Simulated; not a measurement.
# Ag(100) / 5 layers MgO / Fe(100): current against voltage, part 2 of 3

How does Ag(100) / 5 layers MgO / Fe(100) conduct as the bias rises, and where does the voltage fall?

unnamed code; plane-wave DFT, PBE+D3(BJ), PAW files, collinear spin; relaxation of a short slab with its lowest layers held; PAW set soft_1 (the session's first sound run).

So far. Step 2 (Relaxing the junction's middle): The largest force component on a free atom ends at 0.022 eV/Å, under the tolerance of 0.03, after 13 steps.

## 3. Current against voltage

Bulk layers are now laid under and over the relaxed middle, so that the leads repeat exactly. The density is solved on a 7×7 mesh with one point along the slab's normal, since vacuum closes the cell; the transmission takes a finer 20×20 mesh, because tunnelling weighs small parts of the zone. The current is taken at 300 K, and the energy step of 0.036 eV resolves that Fermi function; the density is filled with the wider smearing of 0.1 eV, which the coarser mesh needs. The outer part of each lead acts as a reservoir. Both signs of the bias are run because the two electrodes differ.

This step: plane-wave DFT, PBE, PAW files, collinear spin; density and current solved under bias between two reservoirs (Landauer), middle relaxed in a short slab, bulk layers laid on; PAW set soft_1.

System of this step: Ag(100) / 5 layers MgO / Fe(100). The cell holds 39 atoms: 13 Ag, 5 O, 5 Mg and 16 Fe. Cell: a = 2.889 Å, b = 2.889 Å, c = 72.826 Å, α = 90.0°, β = 90.0°, γ = 90.0°. It derives from MgO and Ag and Fe. Regions: left lead, 13 atoms (13 Ag); barrier, 10 atoms (5 O and 5 Mg); right lead, 16 atoms (16 Fe). Vacuum lies along c.

input.yaml reads:

```yaml
crystal:
  lattice:
    - [2.8893797293, 0.0, 0.0]
    - [0.0, 2.8893797293, 0.0]
    - [0.0, 0.0, 72.8260956206]
  atoms:
    - { symbol: Ag, position: [0.0, 0.0, 0.0961193915] }
    - { symbol: Ag, position: [0.5, 0.5, 0.1241738957] }
    - { symbol: Ag, position: [0.0, 0.0, 0.1522283998] }
    - { symbol: Ag, position: [0.5, 0.5, 0.1802829039] }
    - { symbol: Ag, position: [0.0, 0.0, 0.208337408] }
    - { symbol: Ag, position: [0.5, 0.5, 0.2363919122] }
    - { symbol: Ag, position: [0.0, 0.0, 0.2644464163] }
    - { symbol: Ag, position: [0.5, 0.5, 0.2925009204] }
    - { symbol: Ag, position: [0.0, 0.0, 0.3205554246] }
    - { symbol: Ag, position: [0.5, 0.5, 0.3486099287] }
    - { symbol: Ag, position: [0.0, 0.0, 0.3766644328] }
    - { symbol: Ag, position: [0.5, 0.5, 0.4049095101] }
    - { symbol: Ag, position: [0.0, 0.0, 0.4327419774] }
    - { symbol: O, position: [0.0, 0.0, 0.4689444684] }
    - { symbol: Mg, position: [0.5, 0.5, 0.4676757238] }
    - { symbol: O, position: [0.5, 0.5, 0.4984155922] }
    - { symbol: Mg, position: [0.0, 0.0, 0.4977646341] }
    - { symbol: O, position: [0.0, 0.0, 0.5279533131] }
    - { symbol: Mg, position: [0.5, 0.5, 0.5272444139] }
    - { symbol: O, position: [0.5, 0.5, 0.557561868] }
    - { symbol: Mg, position: [0.0, 0.0, 0.5567139744] }
    - { symbol: O, position: [0.0, 0.0, 0.5866009338] }
    - { symbol: Mg, position: [0.5, 0.5, 0.5868294293] }
    - { symbol: Fe, position: [0.0, 0.0, 0.6150490688], spin: 3.0 }
    - { symbol: Fe, position: [0.5, 0.5, 0.6327006386], spin: 3.0 }
    - { symbol: Fe, position: [0.0, 0.0, 0.6520706365], spin: 3.0 }
    - { symbol: Fe, position: [0.5, 0.5, 0.6714406343], spin: 3.0 }
    - { symbol: Fe, position: [0.0, 0.0, 0.6908106322], spin: 3.0 }
    - { symbol: Fe, position: [0.5, 0.5, 0.71018063], spin: 3.0 }
    - { symbol: Fe, position: [0.0, 0.0, 0.7295506279], spin: 3.0 }
    - { symbol: Fe, position: [0.5, 0.5, 0.7489206257], spin: 3.0 }
    - { symbol: Fe, position: [0.0, 0.0, 0.7682906235], spin: 3.0 }
    - { symbol: Fe, position: [0.5, 0.5, 0.7876606214], spin: 3.0 }
    - { symbol: Fe, position: [0.0, 0.0, 0.8070306192], spin: 3.0 }
    - { symbol: Fe, position: [0.5, 0.5, 0.8264006171], spin: 3.0 }
    - { symbol: Fe, position: [0.0, 0.0, 0.8457706149], spin: 3.0 }
    - { symbol: Fe, position: [0.5, 0.5, 0.8651406128], spin: 3.0 }
    - { symbol: Fe, position: [0.0, 0.0, 0.8845106106], spin: 3.0 }
    - { symbol: Fe, position: [0.5, 0.5, 0.9038806085], spin: 3.0 }
magnetization:
  spin_polarized: true
kpoints:
  mp_grid: { grid: [7, 7, 1] }
hamiltonian:
  xc: pbe
  pseudopotentials: { kind: paw, paw: { folder: soft_1 } }
scf:
  occupations: { method: fermi_dirac, width: 0.1 }
  max_iter: 80
output:
  current_voltage:
    leads: [[4, 6], [31, 33]]
    bias: [0.5, -0.5, 1.0, -1.0]
    kmesh: [20, 20]
    de: 0.036
    electrode_ends: [12, 23]
  write_potential: true
  write_density: true
  volumetric_format: npy
  elf: true
```

Run with:

```
> dft run input.yaml --threads 4 --pin off --max-ram 15360MiB --backend cpu --events-out ev --progress --plain --runs-dir out
```

Numbers of over 12 decimals in the logs are rounded to 6 here.

Output:

```text
[...]
Crystal: 39 atoms, lattice volume = 607.990 Å³
Basis set: ecut = 420 eV, 11799 PW (Γ)
Bands: 379, of which v1, the nominal top of the filled ones, is band 292 counted from 1 (291 counted from 0)
Symmetry: 8 space group operations
[...]
k-points: 10 of 49
[...]
Starting moments: Σ|m| = 48 μB on 16 of 39 sites
[...]
SCF iter   1: F=—  HF=-182844.932279 eV  |F-HF|=—  |Δ(HF+E_count)|=         —  Δρ=5.69e-2 (↑5.47e-2 ↓5.69e-2)  dr2=5.94e3  dr2_m=3.07e0  M=38.791 μB ∫|m|=39.364 μB  β_m=0.30  ethr=3.10e-3  ⟨swp⟩=6.7  Hψ=30365  notcnv=0  defer=471
[...]
SCF iter  17: F=-182832.903022 eV  HF=-182832.903022 eV  |F-HF|=4.63e-8  |Δ(HF+E_count)|=   1.80e-9  Δρ=9.91e-7 (↑8.97e-7 ↓9.91e-7)  dr2=4.65e-8  dr2_m=1.90e-9  M=37.640 μB ∫|m|=39.578 μB  ethr=1.47e-11  ⟨swp⟩=12.8  Hψ=39286  notcnv=0
SCF 1 converged in 17 iterations: F = -182832.903022 eV  dr2 = 4.65e-8
[...]
bias +0 V, iteration  1: dr2 1.93e-1 eV, mean Fermi level 12.7889 eV
bias +0 V, iteration  2: dr2 1.03e-1 eV, mean Fermi level 12.7895 eV
bias +0 V, iteration  3: dr2 1.12e-3 eV, mean Fermi level 12.7858 eV
bias +0 V, iteration  4: dr2 2.50e-4 eV, mean Fermi level 12.7872 eV
bias +0 V, iteration  5: dr2 6.99e-4 eV, mean Fermi level 12.7868 eV
bias +0 V, iteration  6: dr2 1.45e-4 eV, mean Fermi level 12.7875 eV
bias +0 V, iteration  7: dr2 1.82e-4 eV, mean Fermi level 12.7872 eV
bias +0 V, iteration  8: dr2 9.36e-5 eV, mean Fermi level 12.7875 eV
bias +0 V, iteration  9: dr2 2.35e-5 eV, mean Fermi level 12.7873 eV
bias +0 V, iteration 10: dr2 2.04e-5 eV, mean Fermi level 12.7875 eV
bias +0 V, iteration 11: dr2 8.80e-6 eV, mean Fermi level 12.7874 eV
bias +0 V, iteration 12: dr2 3.55e-6 eV, mean Fermi level 12.7874 eV
bias +0 V, iteration 13: dr2 3.32e-6 eV, mean Fermi level 12.7874 eV
bias +0 V, iteration 14: dr2 1.40e-6 eV, mean Fermi level 12.7875 eV
bias +0 V, iteration 15: dr2 1.70e-7 eV, mean Fermi level 12.7874 eV
bias +0 V, iteration 16: dr2 1.03e-7 eV, mean Fermi level 12.7874 eV
bias +0 V, iteration 17: dr2 1.62e-7 eV, mean Fermi level 12.7874 eV
bias +0 V, iteration 18: dr2 7.46e-9 eV, mean Fermi level 12.7874 eV
bias +0.5 V, iteration  1: dr2 1.63e2 eV, mean Fermi level 12.9648 eV
bias +0.5 V, iteration  2: dr2 5.99e0 eV, mean Fermi level 12.8154 eV
bias +0.5 V, iteration  3: dr2 1.97e-1 eV, mean Fermi level 12.7849 eV
bias +0.5 V, iteration  4: dr2 4.34e-2 eV, mean Fermi level 12.7757 eV
bias +0.5 V, iteration  5: dr2 2.88e-2 eV, mean Fermi level 12.7679 eV
bias +0.5 V, iteration  6: dr2 2.95e-2 eV, mean Fermi level 12.7775 eV
bias +0.5 V, iteration  7: dr2 8.52e-3 eV, mean Fermi level 12.7745 eV
bias +0.5 V, iteration  8: dr2 2.41e-3 eV, mean Fermi level 12.7750 eV
bias +0.5 V, iteration  9: dr2 7.20e-4 eV, mean Fermi level 12.7747 eV
bias +0.5 V, iteration 10: dr2 1.06e-4 eV, mean Fermi level 12.7751 eV
bias +0.5 V, iteration 11: dr2 1.08e-4 eV, mean Fermi level 12.7752 eV
bias +0.5 V, iteration 12: dr2 1.51e-4 eV, mean Fermi level 12.7753 eV
bias +0.5 V, iteration 13: dr2 1.16e-4 eV, mean Fermi level 12.7751 eV
bias +0.5 V, iteration 14: dr2 1.04e-5 eV, mean Fermi level 12.7754 eV
bias +0.5 V, iteration 15: dr2 1.84e-6 eV, mean Fermi level 12.7753 eV
bias +0.5 V, iteration 16: dr2 7.45e-7 eV, mean Fermi level 12.7752 eV
bias +0.5 V, iteration 17: dr2 6.03e-7 eV, mean Fermi level 12.7752 eV
bias +0.5 V, iteration 18: dr2 3.53e-7 eV, mean Fermi level 12.7752 eV
bias +0.5 V, iteration 19: dr2 1.07e-7 eV, mean Fermi level 12.7752 eV
bias +0.5 V, iteration 20: dr2 1.10e-7 eV, mean Fermi level 12.7752 eV
bias +0.5 V, iteration 21: dr2 6.83e-8 eV, mean Fermi level 12.7752 eV
bias -0.5 V, iteration  1: dr2 8.84e-4 eV, mean Fermi level 12.7985 eV
[...]
bias -1 V, iteration  1: dr2 3.64e-3 eV, mean Fermi level 12.8097 eV
bias -1 V, iteration  2: dr2 1.11e-3 eV, mean Fermi level 12.8117 eV
bias -1 V, iteration  3: dr2 1.49e-3 eV, mean Fermi level 12.8121 eV
bias -1 V, iteration  4: dr2 2.40e-4 eV, mean Fermi level 12.8114 eV
bias -1 V, iteration  5: dr2 1.40e-4 eV, mean Fermi level 12.8119 eV
bias -1 V, iteration  6: dr2 3.93e-5 eV, mean Fermi level 12.8114 eV
bias -1 V, iteration  7: dr2 7.62e-5 eV, mean Fermi level 12.8114 eV
bias -1 V, iteration  8: dr2 2.75e-5 eV, mean Fermi level 12.8114 eV
bias -1 V, iteration  9: dr2 1.33e-5 eV, mean Fermi level 12.8115 eV
bias -1 V, iteration 10: dr2 6.33e-7 eV, mean Fermi level 12.8116 eV
bias -1 V, iteration 11: dr2 2.69e-7 eV, mean Fermi level 12.8116 eV
bias -1 V, iteration 12: dr2 3.66e-8 eV, mean Fermi level 12.8116 eV
transmission: 677 of 6732 steps passed
transmission: 1348 of 6732 steps passed
[...]
transmission: 6732 of 6732 steps passed
[...]
SCF converged after 17 iterations
Magnetization: 37.6402 μB (310.3201 up, 272.6799 down)
Absolute magnetization: 39.5797 μB (∫|ρ↑−ρ↓|, with the PAW one-centre terms)
[...]
Per-site moments (μB) at R_I (Å): [(3.3262533472317627e-8, 1.191869), (-2.1011197898638754e-7, 1.191869), (7.419755257748634e-8, 1.191869), (-1.990833711544465e-7, 1.191869), (-2.584933057283326e-7, 1.191869), (-2.596004092370343e-7, 1.191869), (1.2089808215659865e-8, 1.191869), (-1.6143636812250873e-7, 1.191869), (-4.080931705907859e-8, 1.191869), (-3.9924946786366963e-7, 1.191869), (-2.8827942291904785e-7, 1.191869 [...]
Free energy (F): -182832.903022 eV
[...]
Internal energy: -182832.249433 eV  (E = F + TS)
E sigma→0 (E₀):  -182832.576227 eV
Entropy (-TS):   -0.653589 eV (-16.759 meV/atom)
Fermi energy:    12.785483 eV
[...]
--- Band table (eV; the first three rows and the last of 20) ---
  k-point 0 ↑: bands = [... 288 lower, 11.4217, 11.4217, 11.4290, 11.4663, 11.6259, 11.6543, 11.6807, 11.6957, ... 83 higher]
  k-point 1 ↑: bands = [... 288 lower, 11.4133, 11.5021, 11.5334, 11.5491, 11.5721, 11.6073, 11.6562, 11.7003, ... 83 higher]
  k-point 2 ↑: bands = [... 288 lower, 11.5862, 11.5958, 11.6204, 11.6429, 11.6692, 11.6749, 11.6787, 11.7009, ... 83 higher]
  k-point 9 ↓: bands = [... 288 lower, 14.6909, 14.7188, 14.7229, 14.7311, 14.7327, 14.7351, 14.7437, 14.7466, ... 83 higher]
--- Current–voltage curve ---
  leads      : [4, 6] from 7.00 to 27.43 and [31, 33] from 46.08 to 65.83 Å, reservoirs outside 20.00 and 53.26
  electrodes : end at 31.51 and 44.79 Å
  density    : 413 bands, filled at a thermal energy of 1.000e-1 eV; current at 300 K
  bias (V)   current (A)   every other point   every other energy   edges, levels   drop (V)   electrons moved   misfit (meV)   iterations
        +0      0.0000e0            0.0000e0             0.0000e0        0.0000e0     +0.000            0.00e0           65.9   18
      +0.5     5.0859e-9           5.1557e-9            5.1074e-9      5.4327e-11     +0.500           1.97e-3           67.0   21
      -0.5    -4.1289e-9          -4.1985e-9           -4.1301e-9      3.9025e-10     -0.497          -1.96e-3           64.5   12
        +1     1.1224e-8           1.1382e-8            1.1237e-8      1.5185e-10     +0.999           3.96e-3           68.0   14
        -1    -7.9555e-9          -8.1498e-9           -7.9585e-9      5.0079e-10     -0.995          -3.89e-3           63.8   12
  At 0 V the conductance is 9.1160e-9 S, 1.0919e11 S/m².
```

It took 2.2 h on 4 threads of Arm Neoverse V1, shared host; peak memory 8.3 GiB; 8.2 h of CPU time.

Numbers from this step:

```
free energy                 : -182832.9030 eV
energy at zero smearing     : -182832.5762 eV
Fermi energy                : 12.79 eV
magnetization               : 37.64 μB
absolute magnetization      : 39.58 μB
conductance at 0 V          : 1.09e11 S/m²
conductance at 0 V per cell : 1.18e-4 G₀
current at 0.5 V            : 5.09e-9 A
voltage drop at 0.5 V       : 0.4996 V
current at -0.5 V           : -4.13e-9 A
voltage drop at -0.5 V      : -0.4970 V
current at 1 V              : 1.12e-8 A
voltage drop at 1 V         : 0.9990 V
current at -1 V             : -7.96e-9 A
voltage drop at -1 V        : -0.9947 V
cell area                   : 8.349 Å²
```

Cell area 8.349 Å². Table of current through one cell by bias:

| bias (V) | I (nA) | current ampere up (nA) | current_ampere down (nA) |
| --- | --- | --- | --- |
| -1.000 | -7.96 | -7.82 | -0.138 |
| -0.500 | -4.13 | -4.05 | -0.0795 |
| 0.000 | 0 | 0 | 0 |
| 0.500 | 5.09 | 5.00 | 0.0823 |
| 1.000 | 11.2 | 11.0 | 0.184 |

Curves for up to five of the biases; the window between the two Fermi levels is ±V/2. The transmission per spin, zone mean, spin up by energy, zero at the mean Fermi level; read off at these points:

| energy (eV) | 0 V | 0.5 V | -0.5 V | 1 V | -1 V |
| --- | --- | --- | --- | --- | --- |
| -0.792 | - | - | - | 1.4e-4 | 7.7e-6 |
| -0.684 | - | - | - | 1.5e-4 | 4.5e-5 |
| -0.576 | - | - | - | 1.6e-4 | 1.1e-4 |
| -0.468 | - | 1.5e-4 | 9.4e-5 | 1.8e-4 | 8.0e-5 |
| -0.324 | - | 1.8e-4 | 1.2e-4 | 2.1e-4 | 9.1e-5 |
| -0.216 | 1.7e-4 | 2.0e-4 | 1.4e-4 | 2.4e-4 | 1.1e-4 |
| -0.108 | 2.0e-4 | 2.3e-4 | 1.7e-4 | 2.3e-4 | 1.4e-4 |
| 0.000 | 2.3e-4 | 2.7e-4 | 2.0e-4 | 2.7e-4 | 1.7e-4 |
| 0.108 | 2.7e-4 | 2.6e-4 | 2.4e-4 | 3.0e-4 | 2.1e-4 |
| 0.216 | 3.2e-4 | 3.4e-4 | 2.9e-4 | 3.4e-4 | 2.6e-4 |
| 0.324 | - | 3.7e-4 | 3.5e-4 | 3.7e-4 | 3.2e-4 |
| 0.468 | - | 4.4e-4 | 4.5e-4 | 4.3e-4 | 4.3e-4 |
| 0.576 | - | - | - | 4.7e-4 | 5.4e-4 |
| 0.684 | - | - | - | 5.2e-4 | 6.8e-4 |
| 0.792 | - | - | - | 5.8e-4 | 9.4e-4 |

Curves for up to five of the biases; the window between the two Fermi levels is ±V/2. Transmission per spin, zone mean, spin down against energy, zero at the mean Fermi level; read off at these points:

| energy (eV) | 0 V | 0.5 V | -0.5 V | 1 V | -1 V |
| --- | --- | --- | --- | --- | --- |
| -0.792 | - | - | - | 4.7e-6 | 1.5e-6 |
| -0.720 | - | - | - | 5.0e-6 | 1.2e-6 |
| -0.648 | - | - | - | 2.5e-6 | 1.5e-6 |
| -0.612 | - | - | - | 3.5e-6 | 1.3e-6 |
| -0.540 | - | 4.0e-6 | 2.2e-6 | 2.0e-6 | 1.3e-6 |
| -0.468 | - | 4.7e-6 | 3.6e-6 | 6.2e-6 | 1.7e-6 |
| -0.396 | - | 2.2e-6 | 3.8e-6 | 4.1e-5 | 1.3e-6 |
| -0.360 | - | 3.1e-6 | 4.0e-6 | 7.6e-7 | 1.4e-6 |
| -0.288 | 4.3e-6 | 2.0e-6 | 3.7e-6 | 6.0e-7 | 1.9e-6 |
| -0.252 | 6.3e-6 | 1.9e-6 | 3.5e-6 | 7.3e-7 | 2.3e-6 |
| -0.216 | 5.4e-6 | 4.3e-6 | 4.4e-6 | 9.0e-7 | 3.3e-6 |
| -0.144 | 2.7e-6 | 2.7e-6 | 4.9e-6 | 1.2e-6 | 3.3e-6 |
| -0.108 | 3.6e-6 | 1.5e-6 | 4.8e-6 | 1.7e-6 | 3.5e-6 |
| -0.036 | 2.2e-6 | 6.3e-7 | 4.7e-6 | 2.9e-6 | 3.5e-6 |
| 0.000 | 2.2e-6 | 8.2e-7 | 6.9e-6 | 2.4e-6 | 3.2e-6 |
| 0.036 | 3.6e-6 | 1.0e-6 | 6.0e-6 | 3.1e-6 | 4.3e-6 |
| 0.108 | 1.6e-6 | 1.5e-6 | 2.6e-6 | 4.0e-6 | 5.2e-6 |
| 0.144 | 5.6e-7 | 2.2e-6 | 3.6e-6 | 4.6e-6 | 5.4e-6 |
| 0.216 | 7.7e-7 | 3.6e-6 | 2.0e-6 | 5.1e-6 | 5.9e-6 |
| 0.288 | 1.4e-6 | 4.0e-6 | 3.5e-6 | 6.0e-6 | 6.5e-6 |
| 0.360 | - | 5.2e-6 | 2.3e-5 | 6.6e-6 | 2.9e-6 |
| 0.396 | - | 6.1e-6 | 4.9e-7 | 6.7e-6 | 4.2e-6 |
| 0.468 | - | 6.9e-6 | 9.6e-7 | 7.5e-6 | 2.2e-6 |
| 0.540 | - | 8.0e-6 | 1.9e-6 | 8.9e-6 | 5.5e-6 |
| 0.612 | - | - | - | 1.0e-5 | 1.2e-6 |
| 0.648 | - | - | - | 1.1e-5 | 6.1e-7 |
| 0.720 | - | - | - | 1.4e-5 | 1.5e-6 |
| 0.792 | - | - | - | 1.8e-5 | 3.2e-6 |

Open channels of the leads at 0 V, zone mean against energy, zero at the Fermi level:

| energy (eV) | channels left up | channels_left down | channels right up | channels_right down |
| --- | --- | --- | --- | --- |
| -0.288 | 0.892 | 0.892 | 2.33 | 1.4 |
| -0.252 | 0.892 | 0.892 | 2.17 | 1.33 |
| -0.216 | 0.892 | 0.892 | 2.12 | 1.23 |
| -0.180 | 0.912 | 0.912 | 2.25 | 1.15 |
| -0.144 | 0.912 | 0.912 | 2.19 | 1.09 |
| -0.108 | 0.932 | 0.932 | 2.12 | 1.00 |
| -0.072 | 0.932 | 0.932 | 2.12 | 0.975 |
| -0.036 | 0.932 | 0.932 | 2.10 | 0.935 |
| 0.000 | 0.932 | 0.932 | 2.02 | 0.915 |
| 0.036 | 0.932 | 0.932 | 1.91 | 0.925 |
| 0.072 | 0.932 | 0.932 | 1.74 | 0.925 |
| 0.108 | 0.932 | 0.932 | 1.62 | 0.855 |
| 0.144 | 0.932 | 0.932 | 1.44 | 0.895 |
| 0.180 | 0.932 | 0.932 | 1.36 | 0.895 |
| 0.216 | 0.932 | 0.932 | 1.20 | 0.895 |
| 0.252 | 0.932 | 0.932 | 1.12 | 0.885 |
| 0.288 | 0.932 | 0.932 | 1.06 | 0.885 |

(Continued in part 3 of 3.)

[Logs are printed without paths, hosts, clocks, repeated set-up lines and the standing remarks that a program may print on its own settings, such as how far it seeks lower states.]

[Hosts, paths, dates, database ids (printed as entryN), source tags and the programs' standing remarks are cut or masked in the printed files.]
